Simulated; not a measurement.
Computed results, one entry a study.

```cif
data_rb2srge2
_symmetry_space_group_name_H-M 'I4/mmm'
_symmetry_Int_Tables_number 139
_cell_length_a 4.7822
_cell_length_b 4.7822
_cell_length_c 15.1279
_cell_angle_alpha 90.000
_cell_angle_beta 90.000
_cell_angle_gamma 90.000
_cell_volume 345.97
loop_
_atom_site_label
_atom_site_type_symbol
_atom_site_symmetry_multiplicity
_atom_site_Wyckoff_symbol
_atom_site_fract_x
_atom_site_fract_y
_atom_site_fract_z
_atom_site_occupancy
Sr1 Sr 2 a 0.00000 0.00000 0.00000 1
Rb1 Rb 4 d 0.00000 0.50000 0.25000 1
Ge1 Ge 4 e 0.00000 0.00000 0.42166 1
_calc_subject 'Rb2SrGe2: relaxing a made-up structure'
_calc_method 'DFT, PBEsol, plane-wave PAW, files of the set soft_1, scalar-relativistic, no spin, cell and ions relaxed at zero pressure; PAW set soft_1'
_calc_program 'unnamed code'
_calc_settings 'cutoff 420 eV, 7×7×7 k-mesh, Fermi-Dirac occupations, smearing width 0.05 eV, PAW set soft 1'
_calc_cost '1 run, 22 s in all on 4 threads of Intel Xeon 6975P-C (Granite Rapids), shared host (the runs of this entry)'
_calc_space_group_relaxed 'I4/mmm'
_calc_conventional_cell 'a = 4.782, b = 4.782, c = 15.128 Å; α = 90.0°, β = 90.0°, γ = 90.0°'
_calc_volume_per_atom '34.60 Å³ (guess 41.53)'
```

```cif
data_rbhg
_symmetry_space_group_name_H-M 'R-3m:H'
_symmetry_Int_Tables_number 166
_cell_length_a 4.7918
_cell_length_b 4.7918
_cell_length_c 13.8416
_cell_angle_alpha 90.000
_cell_angle_beta 90.000
_cell_angle_gamma 120.000
_cell_volume 275.24
loop_
_atom_site_label
_atom_site_type_symbol
_atom_site_symmetry_multiplicity
_atom_site_Wyckoff_symbol
_atom_site_fract_x
_atom_site_fract_y
_atom_site_fract_z
_atom_site_occupancy
Hg1 Hg 3 a 0.00000 0.00000 0.00000 1
Rb1 Rb 3 b 0.66667 0.33333 0.83333 1
_calc_subject 'A hypothetical structure for RbHg'
_calc_method 'DFT, PBEsol, plane-wave PAW, files of the set soft_1, scalar-relativistic, no spin, cell and ions relaxed at zero pressure; PAW set soft_1'
_calc_program 'unnamed code'
_calc_settings 'cutoff 420 eV, 7×7×7 k-mesh, Fermi-Dirac occupations, smearing width 0.05 eV, PAW set soft 1'
_calc_cost '1 run, 13 s in all on 4 threads of Intel Xeon 6975P-C (Granite Rapids), shared host (the runs of this entry)'
_calc_notes 'Spin-orbit coupling is left out, which can matter for elements this heavy.'
_calc_space_group_relaxed 'R-3m'
_calc_conventional_cell 'a = 4.792, b = 4.792, c = 13.842 Å; α = 90.0°, β = 90.0°, γ = 120.0°'
_calc_volume_per_atom '45.87 Å³ (guess 55.83)'
```

[Logs are printed without paths, hosts, clocks, repeated set-up lines and the standing remarks that a program may print on its own settings, such as how far it seeks lower states.]

[Hosts, paths, dates, database ids (printed as entryN), source tags and the programs' standing remarks are cut or masked in the printed files.]
